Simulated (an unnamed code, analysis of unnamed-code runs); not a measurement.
**A hop of O in Li5NbO5 (C2/m), charge 0**

Aim: the barrier of one jump in Li5NbO5 (C2/m) at charge 0: V_O hop (2.8 Å). The model is a cell of 88 host atoms with 1 O taken out; O is the atom that moves.

Main program and level: unnamed code; plane-wave PAW DFT, PBEsol; nudged elastic band between two relaxed defect structures.

### 1. Set-up

The cell holds 87 atoms: 40 Li, 8 Nb and 39 O. Its edges and angles: a = 10.448 Å, b = 10.448 Å, c = 11.553 Å, α = 107.3°, β = 107.3°, γ = 45.1°. It derives from Li5NbO5 (space group C2/m). Nearest the centre at fractional (0.586, 0.336, 0.420): Nb82 at 1.41 Å, O8 at 1.41 Å, Li49 at 1.70 Å, O76 at 2.42 Å, O18 at 2.44 Å, Li2 at 2.48 Å, Li59 at 2.51 Å, Li68 at 2.53 Å.

The cell's shortest repeat is 8.0 Å.

### 2. Relaxation of the start point, charge 0

A barrier is counted from a minimum, so both ends are relaxed first. Small random displacements break the symmetry of the ideal sites, so that the defect can distort if it gains by it.

Contents of q0.start/input.yaml:

```yaml
crystal:
  lattice:
    - [9.64854378, -4.00795932, 0.00669279]
    - [9.64854378, 4.00795932, 0.00669279]
    - [-3.7205883, 0.0, 10.93780668]
  atoms:
    - { symbol: Li, position: [0.35558637, 0.35558637, 0.17163026] }
    - { symbol: Li, position: [0.3452938, 0.3452938, 0.43105463] }
    - { symbol: Li, position: [0.0, 0.0, 0.25] }
    - { symbol: Li, position: [0.1547062, 0.1547062, 0.06894537] }
    - { symbol: Li, position: [0.14441363, 0.14441363, 0.32836974] }
    - { symbol: Nb, position: [0.0, 0.0, 0.0] }
    - { symbol: O, position: [0.42680537, 0.42680537, 0.08691874] }
    - { symbol: O, position: [0.42117347, 0.42117347, 0.34089219] }
    - { symbol: O, position: [0.25, 0.25, 0.0] }
    - { symbol: O, position: [0.07882653, 0.07882653, 0.15910781] }
    - { symbol: O, position: [0.07319463, 0.07319463, 0.41308126] }
    - { symbol: Li, position: [0.35558637, 0.35558637, 0.67163026] }
    - { symbol: Li, position: [0.3452938, 0.3452938, 0.93105463] }
    - { symbol: Li, position: [0.0, 0.0, 0.75] }
    - { symbol: Li, position: [0.1547062, 0.1547062, 0.56894537] }
    - { symbol: Li, position: [0.14441363, 0.14441363, 0.82836974] }
    - { symbol: Nb, position: [0.0, 0.0, 0.5] }
    - { symbol: O, position: [0.42680537, 0.42680537, 0.58691874] }
    - { symbol: O, position: [0.42117347, 0.42117347, 0.84089219] }
    - { symbol: O, position: [0.25, 0.25, 0.5] }
    - { symbol: O, position: [0.07882653, 0.07882653, 0.65910781] }
    - { symbol: O, position: [0.07319463, 0.07319463, 0.91308126] }
    - { symbol: Li, position: [0.35558637, 0.85558637, 0.17163026] }
    - { symbol: Li, position: [0.3452938, 0.8452938, 0.43105463] }
    - { symbol: Li, position: [0.0, 0.5, 0.25] }
    - { symbol: Li, position: [0.1547062, 0.6547062, 0.06894537] }
    - { symbol: Li, position: [0.14441363, 0.64441363, 0.32836974] }
    - { symbol: Nb, position: [0.0, 0.5, 0.0] }
    - { symbol: O, position: [0.42680537, 0.92680537, 0.08691874] }
    - { symbol: O, position: [0.42117347, 0.92117347, 0.34089219] }
    - { symbol: O, position: [0.25, 0.75, 0.0] }
    - { symbol: O, position: [0.07882653, 0.57882653, 0.15910781] }
    - { symbol: O, position: [0.07319463, 0.57319463, 0.41308126] }
    - { symbol: Li, position: [0.35558637, 0.85558637, 0.67163026] }
    - { symbol: Li, position: [0.3452938, 0.8452938, 0.93105463] }
    - { symbol: Li, position: [0.0, 0.5, 0.75] }
    - { symbol: Li, position: [0.1547062, 0.6547062, 0.56894537] }
    - { symbol: Li, position: [0.14441363, 0.64441363, 0.82836974] }
    - { symbol: Nb, position: [0.0, 0.5, 0.5] }
    - { symbol: O, position: [0.42680537, 0.92680537, 0.58691874] }
    - { symbol: O, position: [0.42117347, 0.92117347, 0.84089219] }
    - { symbol: O, position: [0.25, 0.75, 0.5] }
    - { symbol: O, position: [0.07882653, 0.57882653, 0.65910781] }
    - { symbol: O, position: [0.07319463, 0.57319463, 0.91308126] }
    - { symbol: Li, position: [0.85558637, 0.35558637, 0.17163026] }
    - { symbol: Li, position: [0.8452938, 0.3452938, 0.43105463] }
    - { symbol: Li, position: [0.5, 0.0, 0.25] }
    - { symbol: Li, position: [0.6547062, 0.1547062, 0.06894537] }
    - { symbol: Li, position: [0.64441363, 0.14441363, 0.32836974] }
    - { symbol: Nb, position: [0.5, 0.0, 0.0] }
    - { symbol: O, position: [0.92680537, 0.42680537, 0.08691874] }
    - { symbol: O, position: [0.92117347, 0.42117347, 0.34089219] }
    - { symbol: O, position: [0.75, 0.25, 0.0] }
    - { symbol: O, position: [0.57882653, 0.07882653, 0.15910781] }
    - { symbol: O, position: [0.57319463, 0.07319463, 0.41308126] }
    - { symbol: Li, position: [0.85558637, 0.35558637, 0.67163026] }
    - { symbol: Li, position: [0.8452938, 0.3452938, 0.93105463] }
    - { symbol: Li, position: [0.5, 0.0, 0.75] }
    - { symbol: Li, position: [0.6547062, 0.1547062, 0.56894537] }
    - { symbol: Li, position: [0.64441363, 0.14441363, 0.82836974] }
    - { symbol: Nb, position: [0.5, 0.0, 0.5] }
    - { symbol: O, position: [0.92680537, 0.42680537, 0.58691874] }
    - { symbol: O, position: [0.92117347, 0.42117347, 0.84089219] }
    - { symbol: O, position: [0.57882653, 0.07882653, 0.65910781] }
    - { symbol: O, position: [0.57319463, 0.07319463, 0.91308126] }
    - { symbol: Li, position: [0.85558637, 0.85558637, 0.17163026] }
    - { symbol: Li, position: [0.8452938, 0.8452938, 0.43105463] }
    - { symbol: Li, position: [0.5, 0.5, 0.25] }
    - { symbol: Li, position: [0.6547062, 0.6547062, 0.06894537] }
    - { symbol: Li, position: [0.64441363, 0.64441363, 0.32836974] }
    - { symbol: Nb, position: [0.5, 0.5, 0.0] }
    - { symbol: O, position: [0.92680537, 0.92680537, 0.08691874] }
    - { symbol: O, position: [0.92117347, 0.92117347, 0.34089219] }
    - { symbol: O, position: [0.75, 0.75, 0.0] }
    - { symbol: O, position: [0.57882653, 0.57882653, 0.15910781] }
    - { symbol: O, position: [0.57319463, 0.57319463, 0.41308126] }
    - { symbol: Li, position: [0.85558637, 0.85558637, 0.67163026] }
    - { symbol: Li, position: [0.8452938, 0.8452938, 0.93105463] }
    - { symbol: Li, position: [0.5, 0.5, 0.75] }
    - { symbol: Li, position: [0.6547062, 0.6547062, 0.56894537] }
    - { symbol: Li, position: [0.64441363, 0.64441363, 0.82836974] }
    - { symbol: Nb, position: [0.5, 0.5, 0.5] }
    - { symbol: O, position: [0.92680537, 0.92680537, 0.58691874] }
    - { symbol: O, position: [0.92117347, 0.92117347, 0.84089219] }
    - { symbol: O, position: [0.75, 0.75, 0.5] }
    - { symbol: O, position: [0.57882653, 0.57882653, 0.65910781] }
    - { symbol: O, position: [0.57319463, 0.57319463, 0.91308126] }
basis:
  ecutwfc: 420
  xc_grid: 2
hamiltonian:
  xc: pbesol
kpoints:
  mp_grid: { grid: [1, 1, 1], shift: [0.25, 0.25, 0.25] }
scf:
  occupations: { method: fixed }
  max_iter: 150
output:
  forces: true
relax:
  f_tol: 0.02
  max_steps: 70
  random_displacement: { amplitude: 0.03, seed: 4839 }
```

Started as:

```sh
$ dft run input.yaml --threads 32 --pin off --max-ram 84787MiB --backend cuda --events-out ev --progress --plain --runs-dir out --max-vram 78GiB
```

Numbers of over 12 decimals in the logs are rounded to 6 here.

Log:

```text
[... repeated set-up lines and file paths are left out, and long positions are rounded to six places ...]
The last accepted step is kept in <dir> (removed where the run ends without a failure and the disk answers)
Engine: dft, aarch64-unknown-linux-gnu
Pseudopotentials: kind: paw
Pseudopotential: Li, paw, valence charge 3, recommended cutoff 420 eV (normal), Li.paw
Pseudopotential: Nb, paw, valence charge 13, recommended cutoff 420 eV (normal), Nb.paw
Pseudopotential: O, paw, valence charge 6, recommended cutoff 420 eV (normal), O.paw
Functional definition: PBEsol
  exchange = pbesol_x
  correlation = pbesol_c
[...]
Crystal: 87 atoms, lattice volume = 846.151 Å³
Basis set: ecut = 420 eV, 16581 PW (Γ), exchange–correlation on 144×144×160 points (8 copies of the dense FFT grid, shifted against one another)
Bands: 316, of which v1, the nominal top of the filled ones, is band 229 counted from 1 (228 counted from 0)
Symmetry: 1 space group operations
k-points: 1
Non-local potential: Li, projectors of the file, l = 0: 3, l = 1: 2, l = 2: 1
Non-local potential: Nb, projectors of the file, l = 0: 3, l = 1: 2, l = 2: 2, l = 3: 1
Non-local potential: O, projectors of the file, l = 0: 2, l = 1: 2, l = 2: 1
PAW form: soft (Blöchl's): semilocal exchange-correlation on the pseudo side does not see the compensation charge
PAW frozen core: Nb, regenerated for the run's functional, and the local potential with it (the file was generated under x = pbe(κ = 0.804, μ = 0.219515), c = pbe(β = 0.066725))
PAW frozen core: O, regenerated for the run's functional, and the local potential with it (the file was generated under x = pbe(κ = 0.804, μ = 0.219515), c = pbe(β = 0.066725))
PAW one-centre angular grid: Li, 110 points (default); XC on 64 Gauss nodes
PAW one-centre angular grid: Nb, 590 points (default); XC on 64 Gauss nodes
PAW one-centre angular grid: O, 110 points (default); XC on 64 Gauss nodes
Initial density: superposition of atomic densities (neutral atoms: chi_scale 0, normalization atom), corrected by the library's trained network
Initial wavefunctions: pseudopotential atomic-orbital guess
[...]
Functional: x = pbesol(κ = 0.804, μ = 0.123457), c = pbesol(β = 0.046)
SCF iter   1: F=—  HF=-66054.172190 eV  |F-HF|=—  |Δ(HF+E_count)|=         —  Δρ=1.55e-2  dr2=2.29e0  ethr=1.77e-3  ⟨swp⟩=5.0  Hψ=897  notcnv=0  defer=85
preconditioner: auto → Resta (q_TF=auto, 2.463 Å⁻¹)  ε∞=4.0  [insulator: Δε(μ)=1.824 eV  Ē_g=12.996 eV  n_scr=206 (ndim 8)  ℏωp=22.6 eV  f_vac=0.081  ε∞_Penn≈4.0]
SCF iter   2: F=—  HF=-66053.704224 eV  |F-HF|=—  |Δ(HF+E_count)|=   4.68e-1  Δρ=6.07e-3  dr2=3.39e-1  ethr=5.00e-4  ⟨swp⟩=2.0  Hψ=438  notcnv=0  defer=79
SCF iter   3: F=—  HF=-66053.634909 eV  |F-HF|=—  |Δ(HF+E_count)|=   6.93e-2  Δρ=2.16e-3  dr2=7.90e-2  ethr=7.41e-5  ⟨swp⟩=2.0  Hψ=389  notcnv=0  defer=67
automatic band count: iteration 3 solves 298 bands in place of 316: the levels show a gap, and the empty bands left out lie too high to hold charge; the band table lists the bands solved (type scf.n_extra_bands for more)
[...]
SCF 1 converged in 9 iterations: F = -66053.607822 eV  dr2 = 1.16e-6
  greatest PAW one-centre occupation: 1.000 electrons in one spin orbital (limit 2), on the Li atom at site 80 (counted from 0), in its partial waves of l = 0
relax step   1: F+E_penalty+E_count = -66053.60782237 eV  Δ(F+E_penalty+E_count) = +0.000e0 eV  max|allowed force component| = 1.140e0 eV/Å  Δτ_max = 0.0000 Å  (9 SCF iters, dr2 threshold 1.00e-5 eV, accepted)
[... the SCF cycles and remarks between the steps are left out from here to the last step ...]
relax step   2: F+E_penalty+E_count = -66053.96258062 eV  Δ(F+E_penalty+E_count) = -3.548e-1 eV  max|allowed force component| = 5.442e-1 eV/Å  Δτ_max = 0.0496 Å  (5 SCF iters, dr2 threshold 8.12e-5 eV, accepted)
relax step   3: F+E_penalty+E_count = -66054.07809618 eV  Δ(F+E_penalty+E_count) = -1.155e-1 eV  max|allowed force component| = 1.497e-1 eV/Å  Δτ_max = 0.0364 Å  (6 SCF iters, dr2 threshold 1.85e-5 eV, accepted)
relax step   4: F+E_penalty+E_count = -66054.12388731 eV  Δ(F+E_penalty+E_count) = -4.579e-2 eV  max|allowed force component| = 1.200e-1 eV/Å  Δτ_max = 0.0370 Å  (7 SCF iters, dr2 threshold 1.70e-6 eV, accepted)
relax step   5: F+E_penalty+E_count = -66054.13139583 eV  Δ(F+E_penalty+E_count) = -7.509e-3 eV  max|allowed force component| = 8.469e-2 eV/Å  Δτ_max = 0.0171 Å  (7 SCF iters, dr2 threshold 1.09e-6 eV, accepted)
relax step   6: F+E_penalty+E_count = -66054.14145234 eV  Δ(F+E_penalty+E_count) = -1.006e-2 eV  max|allowed force component| = 8.709e-2 eV/Å  Δτ_max = 0.0432 Å  (7 SCF iters, dr2 threshold 3.57e-6 eV, accepted)
relax step   7: F+E_penalty+E_count = -66054.14436340 eV  Δ(F+E_penalty+E_count) = -2.911e-3 eV  max|allowed force component| = 7.678e-2 eV/Å  Δτ_max = 0.0118 Å  (5 SCF iters, dr2 threshold 3.78e-6 eV, accepted)
relax step   8: F+E_penalty+E_count = -66054.15246539 eV  Δ(F+E_penalty+E_count) = -8.102e-3 eV  max|allowed force component| = 4.352e-2 eV/Å  Δτ_max = 0.0550 Å  (7 SCF iters, dr2 threshold 4.58e-6 eV, accepted)
relax step   9: F+E_penalty+E_count = -66054.15468639 eV  Δ(F+E_penalty+E_count) = -2.221e-3 eV  max|allowed force component| = 6.397e-3 eV/Å  Δτ_max = 0.0201 Å  (7 SCF iters, dr2 threshold 6.09e-7 eV, accepted)
[...]
relax step  10: F+E_penalty+E_count = -66054.15468644 eV  Δ(F+E_penalty+E_count) = -4.581e-8 eV  max|allowed force component| = 6.393e-3 eV/Å  Δτ_max = 0.0000 Å  (2 SCF iters, accepted)
[...]
- { symbol: O, position: [0.247572, 0.752425, 0.000683] }
    - { symbol: O, position: [0.079758, 0.580203, 0.160349] }
    - { symbol: O, position: [0.075748, 0.574635, 0.413858] }
    - { symbol: Li, position: [0.352317, 0.851388, 0.667452] }
    - { symbol: Li, position: [0.341916, 0.846998, 0.930201] }
    - { symbol: Li, position: [0.002082, 0.501761, 0.751330] }
    - { symbol: Li, position: [0.159099, 0.657852, 0.567259] }
    - { symbol: Li, position: [0.143372, 0.647487, 0.828916] }
    - { symbol: Nb, position: [0.015701, 0.488876, 0.500772] }
    - { symbol: O, position: [0.425053, 0.924005, 0.586031] }
    - { symbol: O, position: [0.419475, 0.919897, 0.839565] }
    - { symbol: O, position: [0.250647, 0.749134, 0.500031] }
    - { symbol: O, position: [0.082498, 0.580841, 0.658839] }
    - { symbol: O, position: [0.073315, 0.574577, 0.913784] }
    - { symbol: Li, position: [0.855440, 0.358541, 0.172531] }
    - { symbol: Li, position: [0.851119, 0.349366, 0.430105] }
    - { symbol: Li, position: [0.497874, -0.002416, 0.248645] }
    - { symbol: Li, position: [0.651389, 0.155905, 0.068285] }
    - { symbol: Li, position: [0.641065, 0.139741, 0.325077] }
    - { symbol: Nb, position: [0.486826, 0.011026, -0.001143] }
    - { symbol: O, position: [0.927137, 0.428472, 0.087698] }
    - { symbol: O, position: [0.923824, 0.423540, 0.341111] }
    - { symbol: O, position: [0.747456, 0.252632, 0.000827] }
    - { symbol: O, position: [0.576970, 0.077106, 0.157734] }
    - { symbol: O, position: [0.570613, 0.068697, 0.410770] }
    - { symbol: Li, position: [0.860009, 0.358673, 0.674860] }
    - { symbol: Li, position: [0.843956, 0.348500, 0.931624] }
    - { symbol: Li, position: [0.497981, -0.001711, 0.748894] }
    - { symbol: Li, position: [0.650405, 0.148628, 0.569832] }
    - { symbol: Li, position: [0.640882, 0.144097, 0.827093] }
    - { symbol: Nb, position: [0.510862, -0.015943, 0.499162] }
    - { symbol: O, position: [0.931034, 0.429094, 0.589129] }
    - { symbol: O, position: [0.922554, 0.422707, 0.842198] }
    - { symbol: O, position: [0.576254, 0.075993, 0.658843] }
    - { symbol: O, position: [0.571314, 0.072641, 0.912196] }
    - { symbol: Li, position: [0.853247, 0.858648, 0.171882] }
    - { symbol: Li, position: [0.844898, 0.845996, 0.430898] }
    - { symbol: Li, position: [0.510252, 0.489351, 0.250096] }
    - { symbol: Li, position: [0.652066, 0.656401, 0.068698] }
    - { symbol: Li, position: [0.646252, 0.640958, 0.327872] }
    - { symbol: Nb, position: [0.488034, 0.511654, -7.710999060170647e-5] }
    - { symbol: O, position: [0.924874, 0.928779, 0.087047] }
    - { symbol: O, position: [0.912447, 0.930886, 0.341910] }
    - { symbol: O, position: [0.747520, 0.752365, -0.000552] }
    - { symbol: O, position: [0.580011, 0.576893, 0.159054] }
    - { symbol: O, position: [0.584628, 0.560627, 0.413930] }
    - { symbol: Li, position: [0.857681, 0.854039, 0.671446] }
    - { symbol: Li, position: [0.842857, 0.847820, 0.931204] }
    - { symbol: Li, position: [0.510497, 0.489547, 0.749689] }
    - { symbol: Li, position: [0.660588, 0.647856, 0.569222] }
    - { symbol: Li, position: [0.642741, 0.645172, 0.828207] }
    - { symbol: Nb, position: [0.511258, 0.488508, 0.499950] }
    - { symbol: O, position: [0.917663, 0.936431, 0.585874] }
    - { symbol: O, position: [0.919834, 0.922689, 0.840805] }
    - { symbol: O, position: [0.752960, 0.746965, 0.500662] }
    - { symbol: O, position: [0.588428, 0.567813, 0.657993] }
    - { symbol: O, position: [0.573458, 0.572267, 0.912920] }
```

The job ended after 5.3 s (1 × NVIDIA GB200 with 32 threads of Arm Neoverse V2, shared host; peak memory 1.4 GiB; 27 s of CPU time).

Step by step:

```
step  energy less that of the first step (eV)  largest force component (eV/Å)
   1                                   0.0000                          1.1399
   3                                  -0.4703                          0.1497
   5                                  -0.5236                          0.0847
   7                                  -0.5365                          0.0768
   9                                  -0.5469                          0.0064
  10                                  -0.5469                          0.0064
```

The atoms that moved most (Å, from the sites as typed, ahead of the random displacement, the mean shift of all atoms taken out):

```
atom      dx      dy      dz  length
Nb39   0.044  -0.109   0.009   0.118
Nb61  -0.044  -0.109  -0.009   0.118
 Nb6   0.000   0.105  -0.001   0.105
Li46   0.101  -0.009  -0.010   0.102
Li59  -0.101  -0.009   0.010   0.102
 O18   0.012  -0.098  -0.010   0.099
 O76  -0.012  -0.098   0.010   0.099
Nb28   0.014   0.095   0.012   0.097
```

Neighbours of O8 at the end:

```
atom  distance (Å)
Nb82         1.960
 Li1         1.969
Li49         2.010
 Li2         2.043
Li68         2.105
Li27         2.127
 O76         2.761
 O18         2.787
```

Numbers from this step:

```
free energy                                                                                       : -66054.1547 eV
r.m.s. move of the farther half of the atoms                                                      : 0.04095 Å
largest move from the ideal geometry of this structure, a common shift of the far atoms taken out : 0.1297 Å
```

The relaxation gained 0.547 eV and ended with a largest force component of 0.0064 eV/Å.

(Part 1 of 3 ends here.)

[Logs are printed without paths, hosts, clocks, repeated set-up lines and the standing remarks that a program may print on its own settings, such as how far it seeks lower states.]

[Hosts, paths, dates, database ids (printed as entryN), source tags and the programs' standing remarks are cut or masked in the printed files.]
